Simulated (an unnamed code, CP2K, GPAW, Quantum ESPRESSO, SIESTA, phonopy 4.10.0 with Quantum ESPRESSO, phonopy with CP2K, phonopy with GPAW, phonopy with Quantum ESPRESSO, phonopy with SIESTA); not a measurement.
# YGaTe3 (Pm-3m): frozen phonons in the unit cell

Aim: the zone-centre modes of YGaTe3 (Pm-3m) from the forces on displaced atoms, in more than one program.

Method: DFT LDA, scalar-relativistic, plane waves, JTH PAW pseudopotentials (first level), in Quantum ESPRESSO 7.5.

The structure was built from a prototype and need not be the compound's stable phase.

## Step 1: Set-up

The structure is cubic, space group Pm-3m (No. 221). The conventional cell has a = 5.490 Å, b = 5.490 Å, c = 5.490 Å, α = 90.00°, β = 90.00°, γ = 90.00°. Nearest to Y lie 12 Te at 3.88 Å. Ga has 6 Te at 2.75 Å nearest. Nearest to Te lie 2 Ga at 2.75 Å and 4 Y at 3.88 Å. Farther neighbours and most contacts between anions are not listed.

## Step 2: A probe with smearing

A cheap run with smearing and empty bands tells whether the crystal has a gap, which sets the smearing width and the k meshes later on.

This step: DFT LDA, scalar-relativistic, plane waves, PAW; PAW set soft_1 (unnamed code).

File input.yaml:

```yaml
crystal:
  lattice:
    - [5.4902, 0.0, 0.0]
    - [0.0, 5.4902, 0.0]
    - [0.0, 0.0, 5.4902]
  atoms:
    - { symbol: "Y", position: [0.0, 0.0, 0.0] }
    - { symbol: Ga, position: [0.5, 0.5, 0.5] }
    - { symbol: Te, position: [0.5, 0.5, 0.0] }
    - { symbol: Te, position: [0.5, 0.0, 0.5] }
    - { symbol: Te, position: [0.0, 0.5, 0.5] }
kpoints:
  mp_grid: { grid: [4, 4, 4] }
hamiltonian:
  xc: lda
  pseudopotentials: { kind: paw, paw: { folder: soft_1 }, xc_functional: pbe }
scf:
  occupations: { method: gaussian, width: 0.1 }
output:
  forces: true
  stress: true
  eigenvalues: true
```

Started as:

```console
$ dft run input.yaml --threads 4 --pin off --max-ram 9216MiB --backend cpu --events-out ev --progress --plain --runs-dir out
```

Numbers of over 12 decimals in the logs are rounded to 6 here.

Log:

```text
Engine: dft, aarch64-unknown-linux-gnu
Pseudopotentials: kind: paw
Pseudopotential: Y, paw, valence charge 11, recommended cutoff 420 eV (normal), soft_1/Y.paw
Pseudopotential: Ga, paw, valence charge 13, recommended cutoff 420 eV (normal), soft_1/Ga.paw
Pseudopotential: Te, paw, valence charge 16, recommended cutoff 420 eV (normal), soft_1/Te.paw
Functional definition: SPW92
  exchange = slater_x
  correlation = pw_c
Crystal: 5 atoms, lattice volume = 165.487 Å³
Basis set: ecut = 420 eV, 3239 PW (Γ)
Bands: 44, of which v1, the nominal top of the filled ones, is band 36 counted from 1 (35 counted from 0)
Symmetry: 48 space group operations
Space group: Pm-3m (ITA 221), of the structure as read, at distance tolerance 5.5e-5 Å
k-points: 10 of 64
Non-local potential: Y, projectors of the file, l = 0: 3, l = 1: 2, l = 2: 2, l = 3: 1
Non-local potential: Ga, projectors of the file, l = 0: 2, l = 1: 2, l = 2: 3, l = 3: 1
[...]
--- Forces (eV/Å), atoms counted from 1 ---
  atom   1  Y     -0.00000000     0.00000000    -0.00000000
  atom   2  Ga     0.00000000     0.00000000     0.00000000
  atom   3  Te     0.00000000     0.00000000     0.00000000
  atom   4  Te    -0.00000000    -0.00000000     0.00000000
  atom   5  Te     0.00000000    -0.00000000     0.00000000
  max |Σ_I F_I| component: 2.88e-29 eV/Å
--- Stress (GPa, compression-positive) ---
       -6.288685       0.000000      -0.000000
        0.000000      -6.288685       0.000000
       -0.000000       0.000000      -6.288685
  P = ⅓ Tr σ = -6.2887 GPa (-62.887 kbar)
--- Band table (eV; the first three rows and the last of 10) ---
  k-point 0: bands = [... 32 lower, 6.8431, 6.8431, 7.2079, 7.2079, 7.2079, 8.3077, 8.3077, 8.3290, ... 4 higher]
  k-point 1: bands = [... 32 lower, 6.3525, 6.3525, 6.7371, 6.9574, 6.9574, 8.5633, 8.5697, 9.1890, ... 4 higher]
  k-point 2: bands = [... 32 lower, 5.9279, 5.9279, 6.7683, 6.7683, 8.6140, 8.7186, 8.9625, 9.8036, ... 4 higher]
  k-point 9: bands = [... 32 lower, 7.6000, 7.6371, 8.3160, 8.3160, 8.3160, 8.8287, 8.8287, 8.8287, ... 4 higher]
[key lines of the parts left out:]
SCF converged after 9 iterations
Free energy (F): -27934.948910 eV
Fermi energy:    7.526227 eV
```

Wall time 1.5 s (4 threads of Arm Neoverse V2, shared host); peak memory 0.49 GiB; 5.2 s of CPU time.

Worked out from the results:

| Item | Value |
| --- | --- |
| pressure | -6.289 GPa |
| volume per atom | 33.10 Å³ |
| gap on the k-mesh | 0 eV |

No gap opens on this mesh, so smearing is kept; the start stands at -6.3 GPa.

## Step 3: The level's own cell, Quantum ESPRESSO LDA

A level has its own equilibrium cell, which is sought here; levels that aren't relaxed below take the first one's cell. Plane waves with JTH PAW potentials: the basis doesn't move with the atoms and converges with the cutoff.

This step: DFT LDA, scalar-relativistic, plane waves, JTH PAW pseudopotentials (Quantum ESPRESSO 7.5).

File relax.py:

```python
import os
import numpy as np
from ase.io import read, write
from ase.calculators.espresso import Espresso, EspressoProfile
from ase.constraints import FixSymmetry
from ase.optimize import BFGS
from ase.filters import FrechetCellFilter

def calculator(label):
    return Espresso(profile=EspressoProfile(command='mpirun -n 4 pw.x -nk 4', pseudo_dir=os.path.abspath('pseudo')), directory=label,
                    pseudopotentials={'Y': 'Y.upf', 'Ga': 'Ga.upf', 'Te': 'Te.upf'}, kpts=(8, 8, 8),
                    input_data=dict(ecutwfc=68.0, ecutrho=340.0, occupations='smearing', smearing='fd', degauss=0.00735, conv_thr=1e-10,
                                    mixing_beta=0.7, electron_maxstep=200, tprnfor=True, tstress=True, disk_io='none'))

atoms = read('POSCAR')
atoms.set_constraint(FixSymmetry(atoms, symprec=1e-3))
atoms.calc = calculator('relax')
opt = BFGS(FrechetCellFilter(atoms), trajectory='relax.traj')
if not opt.run(fmax=0.002, steps=80):
    raise RuntimeError('relaxation not converged')
print('cell', atoms.cell.cellpar().round(4), 'volume per atom', round(atoms.get_volume() / len(atoms), 4))
```

File POSCAR:

```
Y  Ga Te
 1.0000000000000000
     5.4901999999999997    0.0000000000000000    0.0000000000000000
     0.0000000000000000    5.4901999999999997    0.0000000000000000
     0.0000000000000000    0.0000000000000000    5.4901999999999997
 Y   Ga  Te 
   1   1   3
Direct
  0.0000000000000000  0.0000000000000000  0.0000000000000000
  0.4999999999999999  0.4999999999999999  0.4999999999999999
  0.4999999999999999  0.4999999999999999  0.0000000000000000
  0.4999999999999999  0.0000000000000000  0.4999999999999999
  0.0000000000000000  0.4999999999999999  0.4999999999999999
```

Started as:

```console
$ python relax.py
```

Log:

```text
[clock times left out]
Step          Energy          fmax
BFGS:    0   -21784.230348        1.256632
BFGS:    1   -21784.295850        1.179767
BFGS:    2   -21784.707963        0.140784
BFGS:    3   -21784.712438        0.027808
BFGS:    4   -21784.712644        0.000579
cell [ 5.2323  5.2323  5.2323 90.     90.     90.    ] volume per atom 28.6487
```

The steps of the relaxation:

| step | energy less that of the first step (eV) | volume (Å³) |
| --- | --- | --- |
| 1 | 0.0000 | 165.49 |
| 2 | -0.0655 | 163.71 |
| 3 | -0.4776 | 145.20 |
| 4 | -0.4821 | 142.86 |
| 5 | -0.4823 | 143.24 |

| conventional cell, symmetrised | before | after | change |
| --- | --- | --- | --- |
| a (Å) | 5.490 | 5.232 | -4.7 % |
| b (Å) | 5.490 | 5.232 | -4.7 % |
| c (Å) | 5.490 | 5.232 | -4.7 % |
| volume (Å³/atom) | 33.10 | 28.65 | -13.4 % |

The relaxed structure:

```cif
data_structure
_symmetry_space_group_name_H-M 'P 1'
_symmetry_Int_Tables_number 1
_cell_length_a 5.2323
_cell_length_b 5.2323
_cell_length_c 5.2323
_cell_angle_alpha 90.000
_cell_angle_beta 90.000
_cell_angle_gamma 90.000
_cell_volume 143.24
loop_
_atom_site_label
_atom_site_type_symbol
_atom_site_fract_x
_atom_site_fract_y
_atom_site_fract_z
_atom_site_occupancy
Y1 Y 0.00000 0.00000 0.00000 1
Ga2 Ga 0.50000 0.50000 0.50000 1
Te3 Te 0.50000 0.50000 0.00000 1
Te4 Te 0.50000 0.00000 0.50000 1
Te5 Te 0.00000 0.50000 0.50000 1
```

Numbers from this step:

```
volume per atom : 28.65 Å³
```

The cutoff is raised for this step, since the stress converges more slowly than the forces and a low one would shrink the cell.

## Step 4: Displaced cells, Quantum ESPRESSO LDA (own cell)

At the zone centre all cells move alike, so single atoms of the unit cell are moved, by 0.02 Å along the few directions that symmetry leaves unlike.

File forces.py:

```python
import os
import numpy as np
from ase.io import read, write
from ase.calculators.espresso import Espresso, EspressoProfile
from glob import glob

def calculator(label):
    return Espresso(profile=EspressoProfile(command='mpirun -n 4 pw.x -nk 4', pseudo_dir=os.path.abspath('pseudo')), directory=label,
                    pseudopotentials={'Y': 'Y.upf', 'Ga': 'Ga.upf', 'Te': 'Te.upf'}, kpts=(8, 8, 8),
                    input_data=dict(ecutwfc=50.0, ecutrho=250.0, occupations='smearing', smearing='fd', degauss=0.00735, conv_thr=1e-10,
                                    mixing_beta=0.7, electron_maxstep=200, tprnfor=True, tstress=False, disk_io='none'))

forces = []
for name in sorted(glob('POSCAR-*')):
    atoms = read(name, format='vasp')
    atoms.calc = calculator(name.replace('POSCAR', 'disp'))
    forces.append(atoms.get_forces())
    print(name, 'energy', round(atoms.get_potential_energy(), 6), 'eV  largest force', round(float(abs(forces[-1]).max()), 5), 'eV/A', flush=True)
np.save('forces.npy', np.array(forces))
```

File POSCAR:

```
Y  Ga Te
 1.0000000000000000
     5.2322858000000005    0.0000000000000000    0.0000000000000000
     0.0000000000000000    5.2322858000000005    0.0000000000000000
     0.0000000000000000    0.0000000000000000    5.2322858000000005
 Y   Ga  Te 
   1   1   3
Direct
  0.0000000000000000  0.0000000000000000  0.0000000000000000
  0.5000000000000000  0.5000000000000000  0.5000000000000000
  0.5000000000000000  0.5000000000000000  0.0000000000000000
  0.5000000000000000  0.0000000000000000  0.5000000000000000
  0.0000000000000000  0.5000000000000000  0.5000000000000000
```

File displace.py:

```python
import phonopy
from phonopy.interface.calculator import read_crystal_structure, write_supercells_with_displacements

cell, info = read_crystal_structure('POSCAR', interface_mode='vasp')
ph = phonopy.Phonopy(cell, supercell_matrix=[1, 1, 1], primitive_matrix='P')
ph.generate_displacements(distance=0.02)
write_supercells_with_displacements('vasp', ph.supercell, ph.supercells_with_displacements)
ph.save('phonopy_disp.yaml')
print(len(ph.supercells_with_displacements), 'displaced supercells of', len(ph.supercell), 'atoms')
```

Started as:

```console
$ python displace.py
$ python forces.py
```

Log:

```text
POSCAR-001 energy -21784.708483 eV  largest force 0.05362 eV/A
POSCAR-002 energy -21784.706771 eV  largest force 0.16266 eV/A
POSCAR-003 energy -21784.706947 eV  largest force 0.17225 eV/A
```

The largest force components lie between 0.054 and 0.17 eV/Å. The forces are taken at 50 Ry, well under the cutoff of the relaxation, so they carry a larger basis error.

## Step 5: From forces to phonons, Quantum ESPRESSO LDA (own cell)

Forces over shifts give the constants, symmetry fills in the rest, and the drift of the forces is removed so that the acoustic modes vanish at Γ.

File phonons.py:

```python
import numpy as np
import phonopy

ph = phonopy.load('phonopy_disp.yaml', produce_fc=False, is_nac=False)
f = np.load('forces.npy')
ph.forces = f - f.mean(axis=1, keepdims=True)
ph.produce_force_constants()
ph.symmetrize_force_constants()
ph.run_qpoints([[0, 0, 0]])
print('THz', np.round(ph.qpoints.frequencies[0], 3))
ph.set_irreps([0, 0, 0], degeneracy_tolerance=0.05)
ph.show_irreps()
```

Started as:

```console
$ python phonons.py
```

Log:

```text
THz [-3.275 -3.275 -3.275 -2.565 -2.565 -2.565  0.     0.     0.     1.192
  1.192  1.192  6.645  6.645  6.645]

-------------------------------
  Irreducible representations
-------------------------------
q-point: [0. 0. 0.]
Point group: m-3m
Point group at q-point: m-3m

Original rotation matrices:

     1         2         3         4         5         6
 --------  --------  --------  --------  --------  --------
  1  0  0  -1  0  0   0 -1  0   0  1  0  -1  0  0   1  0  0
  0  1  0   0 -1  0   1  0  0  -1  0  0   0 -1  0   0  1  0
  0  0  1   0  0 -1   0  0  1   0  0 -1   0  0  1   0  0 -1

     7         8         9        10        11        12
 --------  --------  --------  --------  --------  --------
  0  1  0   0 -1  0   1  0  0  -1  0  0   0 -1  0   0  1  0
 -1  0  0   1  0  0   0 -1  0   0  1  0  -1  0  0   1  0  0
  0  0  1   0  0 -1   0  0 -1   0  0  1   0  0 -1   0  0  1

    13        14        15        16        17        18
 --------  --------  --------  --------  --------  --------
 -1  0  0   1  0  0   0  1  0   0 -1  0   0  0  1   0  0 -1
  0  1  0   0 -1  0   1  0  0  -1  0  0   1  0  0  -1  0  0
  0  0 -1   0  0  1   0  0 -1   0  0  1   0  1  0   0 -1  0

    19        20        21        22        23        24
 --------  --------  --------  --------  --------  --------
  0  0  1   0  0 -1   0  0  1   0  0 -1   0  0  1   0  0 -1
  0 -1  0   0  1  0  -1  0  0   1  0  0   0  1  0   0 -1  0
  1  0  0  -1  0  0   0 -1  0   0  1  0  -1  0  0   1  0  0

    25        26        27        28        29        30
 --------  --------  --------  --------  --------  --------
  0  0 -1   0  0  1   0  0 -1   0  0  1   0  0 -1   0  0  1
  1  0  0  -1  0  0   0 -1  0   0  1  0  -1  0  0   1  0  0
  0 -1  0   0  1  0  -1  0  0   1  0  0   0  1  0   0 -1  0

    31        32        33        34        35        36
 --------  --------  --------  --------  --------  --------
  0  0 -1   0  0  1   0  1  0   0 -1  0   1  0  0  -1  0  0
[...]
37        38        39        40        41        42
 --------  --------  --------  --------  --------  --------
[...]
43        44        45        46        47        48
 --------  --------  --------  --------  --------  --------
[...]
Transformation matrix:

 1.000  0.000  0.000
 0.000  1.000  0.000
 0.000  0.000  1.000

Rotation matrices after transformation matrix:

     E         i        C4        S4       C4^2       sgh
 --------  --------  --------  --------  --------  --------
[...]
C4        S4       C4^2       sgh       C2        sgd
 --------  --------  --------  --------  --------  --------
[...]
C4^2       sgh       C2        sgd       C3        S6
 --------  --------  --------  --------  --------  --------
[...]
C2        sgd       C3        S6        C4        S4
 --------  --------  --------  --------  --------  --------
[...]
C3        S6        C2        sgd       C3        S6
 --------  --------  --------  --------  --------  --------
[...]
C4        S4        C3        S6        C4        S4
 --------  --------  --------  --------  --------  --------
[...]
0  1  0   0 -1  0   0  0  1   0  0 -1   0  0  1   0  0 -1
  1  0  0  -1  0  0   1  0  0  -1  0  0   0 -1  0   0  1  0

    C3        S6        C2        sgd       C3        S6
 --------  --------  --------  --------  --------  --------
  0 -1  0   0  1  0  -1  0  0   1  0  0   0 -1  0   0  1  0
  0  0  1   0  0 -1   0  0  1   0  0 -1   0  0 -1   0  0  1
 -1  0  0   1  0  0   0  1  0   0 -1  0   1  0  0  -1  0  0

    C2        sgd       C3        S6        C4        S4
 --------  --------  --------  --------  --------  --------
 -1  0  0   1  0  0   0  1  0   0 -1  0   1  0  0  -1  0  0
  0  0 -1   0  0  1   0  0 -1   0  0  1   0  0 -1   0  0  1
  0 -1  0   0  1  0  -1  0  0   1  0  0   0  1  0   0 -1  0

Character table:

  1 (  -3.275): T1u
    ( 3,   0.0) ( 3, 180.0) ( 1,   0.0) ( 1, 180.0) ( 1, 180.0) ( 1,   0.0)
    ( 1,   0.0) ( 1, 180.0) ( 1, 180.0) ( 1,   0.0) ( 1, 180.0) ( 1,   0.0)
    ( 1, 180.0) ( 1,   0.0) ( 1, 180.0) ( 1,   0.0) ( 0,   0.0) ( 0,   0.0)
    ( 1, 180.0) ( 1,   0.0) ( 0,   0.0) ( 0,   0.0) ( 1,   0.0) ( 1, 180.0)
    ( 0,   0.0) ( 0,   0.0) ( 1, 180.0) ( 1,   0.0) ( 0,   0.0) ( 0,   0.0)
    ( 1,   0.0) ( 1, 180.0) ( 0,   0.0) ( 0,   0.0) ( 1,   0.0) ( 1, 180.0)
    ( 0,   0.0) ( 0,   0.0) ( 1, 180.0) ( 1,   0.0) ( 0,   0.0) ( 0,   0.0)
    ( 1, 180.0) ( 1,   0.0) ( 0,   0.0) ( 0,   0.0) ( 1,   0.0) ( 1, 180.0)

  4 (  -2.565): T2u
    ( 3,   0.0) ( 3, 180.0) ( 1, 180.0) ( 1,   0.0) ( 1, 180.0) ( 1,   0.0)
    ( 1, 180.0) ( 1,   0.0) ( 1, 180.0) ( 1,   0.0) ( 1,   0.0) ( 1, 180.0)
    ( 1, 180.0) ( 1,   0.0) ( 1,   0.0) ( 1, 180.0) ( 0,   0.0) ( 0,   0.0)
    ( 1,   0.0) ( 1, 180.0) ( 0,   0.0) ( 0,   0.0) ( 1, 180.0) ( 1,   0.0)
    ( 0,   0.0) ( 0,   0.0) ( 1,   0.0) ( 1, 180.0) ( 0,   0.0) ( 0,   0.0)
    ( 1, 180.0) ( 1,   0.0) ( 0,   0.0) ( 0,   0.0) ( 1, 180.0) ( 1,   0.0)
    ( 0,   0.0) ( 0,   0.0) ( 1,   0.0) ( 1, 180.0) ( 0,   0.0) ( 0,   0.0)
    ( 1,   0.0) ( 1, 180.0) ( 0,   0.0) ( 0,   0.0) ( 1, 180.0) ( 1,   0.0)

  7 (  -0.000): T1u
[...]
10 (   1.192): T1u
[...]
13 (   6.645): T1u
    ( 3,   0.0) ( 3, 180.0) ( 1,   0.0) ( 1, 180.0) ( 1, 180.0) ( 1,   0.0)
    ( 1,   0.0) ( 1, 180.0) ( 1, 180.0) ( 1,   0.0) ( 1, 180.0) ( 1,   0.0)
    ( 1, 180.0) ( 1,   0.0) ( 1, 180.0) ( 1,   0.0) ( 0,   0.0) ( 0,   0.0)
    ( 1, 180.0) ( 1,   0.0) ( 0,   0.0) ( 0,   0.0) ( 1,   0.0) ( 1, 180.0)
    ( 0,   0.0) ( 0,   0.0) ( 1, 180.0) ( 1,   0.0) ( 0,   0.0) ( 0,   0.0)
    ( 1,   0.0) ( 1, 180.0) ( 0,   0.0) ( 0,   0.0) ( 1,   0.0) ( 1, 180.0)
    ( 0,   0.0) ( 0,   0.0) ( 1, 180.0) ( 1,   0.0) ( 0,   0.0) ( 0,   0.0)
    ( 1, 180.0) ( 1,   0.0) ( 0,   0.0) ( 0,   0.0) ( 1,   0.0) ( 1, 180.0)
```

Worked out from the results:

* highest optical zone-centre mode (no LO-TO term): 221.7 cm⁻¹
* lowest optical zone-centre mode: -109.2 cm⁻¹

No LO-TO term; unit eigenvectors of the mass-weighted matrix. The modes at Γ (shares of kinetic energy by element, %) (negative means imaginary):

| mode | frequency (cm⁻¹) | symmetry | Y % | Ga % | Te % |
| --- | --- | --- | --- | --- | --- |
| 1 | -109.2 | T1u | 71 | 1 | 29 |
| 2 | -109.2 | T1u | 71 | 1 | 29 |
| 3 | -109.2 | T1u | 71 | 1 | 29 |
| 4 | -85.6 | T2u | 0 | 0 | 100 |
| 5 | -85.6 | T2u | 0 | 0 | 100 |
| 6 | -85.6 | T2u | 0 | 0 | 100 |
| 7 | 0.0 | T1u | 16 | 13 | 71 |
| 8 | 0.0 | T1u | 16 | 13 | 71 |
| 9 | 0.0 | T1u | 16 | 13 | 71 |
| 10 | 39.8 | T1u | 13 | 41 | 46 |
| 11 | 39.8 | T1u | 13 | 41 | 46 |
| 12 | 39.8 | T1u | 13 | 41 | 46 |
| 13 | 221.7 | T1u | 0 | 46 | 54 |
| 14 | 221.7 | T1u | 0 | 46 | 54 |
| 15 | 221.7 | T1u | 0 | 46 | 54 |

Displacements in mode 1 (-109.2 cm⁻¹), the largest set to 1:
```
Y1   0.09 -0.91  1.00
Ga2  0.01 -0.11  0.13
Te3 -0.03  0.34 -0.01
Te4 -0.03  0.01 -0.38
Te5  0.00  0.34 -0.38
```

Displacements in mode 5 (-85.6 cm⁻¹), the largest set to 1:
```
Y1   0.00  0.00  0.00
Ga2  0.00  0.00  0.00
Te3  0.00 -0.27  0.00
Te4  0.00  0.00 -1.00
Te5  0.00  0.27  1.00
```

The lowest optical mode at Γ is imaginary, 109i cm⁻¹.

## Step 6: Relaxing the cell, GPAW LDA

A level has its own equilibrium cell, which is sought here; levels that aren't relaxed below take the first one's cell. Plane waves don't move with the atoms and converge with the cutoff; the PAW setups add fixed atomic parts.

This step: DFT LDA, scalar-relativistic, plane waves, GPAW PAW setups (GPAW 26.7.0).

File relax.py:

```python
import os
import numpy as np
from ase.io import read, write
from gpaw import GPAW, PW, FermiDirac
from ase.constraints import FixSymmetry
from ase.optimize import BFGS
from ase.filters import FrechetCellFilter

def calculator(label):
    return GPAW(mode=PW(650), xc='LDA', kpts={'size': (8, 8, 8), 'gamma': True}, occupations=FermiDirac(0.1),
                convergence={'forces': 1e-4, 'density': 1e-7}, maxiter=200, txt=label + '.txt')

atoms = read('POSCAR')
atoms.set_constraint(FixSymmetry(atoms, symprec=1e-3))
atoms.calc = calculator('relax')
opt = BFGS(FrechetCellFilter(atoms), trajectory='relax.traj')
if not opt.run(fmax=0.002, steps=80):
    raise RuntimeError('relaxation not converged')
print('cell', atoms.cell.cellpar().round(4), 'volume per atom', round(atoms.get_volume() / len(atoms), 4))
```

POSCAR is that of step 4.

Started as:

```console
$ mpirun -n 4 gpaw python relax.py
```

Log:

```text
[clock times left out]
Step          Energy          fmax
BFGS:    0      -21.571514        0.024815
BFGS:    1      -21.571538        0.022564
BFGS:    2      -21.571635        0.000054
cell [ 5.2282  5.2282  5.2282 90.     90.     90.    ] volume per atom 28.5816
cell [ 5.2282  5.2282  5.2282 90.     90.     90.    ] volume per atom 28.5816
cell [ 5.2282  5.2282  5.2282 90.     90.     90.    ] volume per atom 28.5816
cell [ 5.2282  5.2282  5.2282 90.     90.     90.    ] volume per atom 28.5816
```

Little changed from the start: no atom moved by 0.005 Å and no cell edge by 0.1 %.

Worked out from the results:

| Item | Value |
| --- | --- |
| volume per atom | 28.58 Å³ |

Its volume is 0.2 % below that of the first level. The cutoff is raised for this step, since the stress converges more slowly than the forces and a low one would shrink the cell.

(Continued in part 2 of 3.)

[Host names and launcher messages were left out of these logs when they were recorded.]

[Logs are printed without paths, hosts, clocks, repeated set-up lines and the standing remarks that a program may print on its own settings, such as how far it seeks lower states.]

[Hosts, paths, dates, database ids (printed as entryN), source tags and the programs' standing remarks are cut or masked in the printed files.]
